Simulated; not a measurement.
## Hf2CO2 MXene 4 layers, AA: dipole of the cell against applied field, fitted and tested on a withheld row

System: Hf2CO2 MXene 4 layers, AA, 8 O, 8 Hf and 4 C in the cell. Cell as run: a = 3.336, b = 3.336, c = 40.571 Å, angles 90.0, 90.0, 120.0°, 20 atoms. From the study “4-layer Hf2CO2 MXene (AA) in a perpendicular field”.

Method: plane-wave DFT, PBE-D3(BJ), built-in PAW; response to a field along the normal, atoms held. The program's warnings: xc potential rough in thin density. Semilocal functionals give gaps that are too small, and excitons are not included. Spin-orbit coupling is left out, which matters for the bands of elements this heavy.

Results; the value marked ? is withheld:

```
applied field (V/Å)  dipole of the cell (e·Å)
               -0.1                   -0.1130
                  0                    0.0000
                0.1                         ?
                0.2                    0.2260
                0.3                    0.3392
```

What dipole of the cell should the row at applied field = 0.1 V/Å hold? Fit a suitable law to the other rows.

**Law.** In a weak field the induced dipole is proportional to the field, so the points should lie on a straight line whose intercept is the permanent dipole. In symbols, p = c0 + c1 F, with dipole of the cell in e·Å.

**Fit.** Least squares on 4 rows: the means are 0.1 for F and 0.11305 for the value; the sums about the means are Sxx = 0.1 and Sxy = 0.11304. So c1 = Sxy/Sxx = 1.1304 and c0 = 0.11305 − c1 × 0.1 = 1.0000e-5.

```
applied field (V/Å)  computed       fit  computed − fit
               -0.1   -0.1130  -0.11303         0.00003
                  0    0.0000   0.00001        -0.00001
                0.2    0.2260   0.22609        -0.00009
                0.3    0.3392   0.33913         0.00007
```

The slope, 1.13 e Å²/V, is the response of the cell; times 14.40 eV Å it is a polarisability volume α of 16.3 Å³. Over the cell's area of 9.64 Å², 4πα/A = 21.2 Å, which in a slab model is d (1 − 1/ε).

**Prediction.** At applied field = 0.1 V/Å the law predicts 0.11305 e·Å. The computed value is 0.1130 e·Å, within one unit of its last digit of the prediction. The row lies between fitted rows, so this is an interpolation. The miss is of the size of the rounding of the printed values.

Wall times in the study that this comes from, which may hold more runs than are used here (PBE-D3(BJ), Hf2CO2, 20 atoms, k-mesh 18×18×1, cutoff 420 eV), all on 4 threads of Arm Neoverse V1, shared host:

| run | runs | wall time |
| --- | --- | --- |
| SCF, bands and DOS | 1 | 5 min |
| SCF and bands | 4 | 5.5 to 5.8 min each |

[Logs are printed without paths, hosts, clocks, repeated set-up lines and the standing remarks that a program may print on its own settings, such as how far it seeks lower states.]

[Hosts, paths, dates, database ids (printed as entryN), source tags and the programs' standing remarks are cut or masked in the printed files.]

[Maps of the electrostatic potential energy from the program leave out the sawtooth potential of an applied field or a dipole correction, so their vacuum need not be flat; planar profiles and work functions include it.]
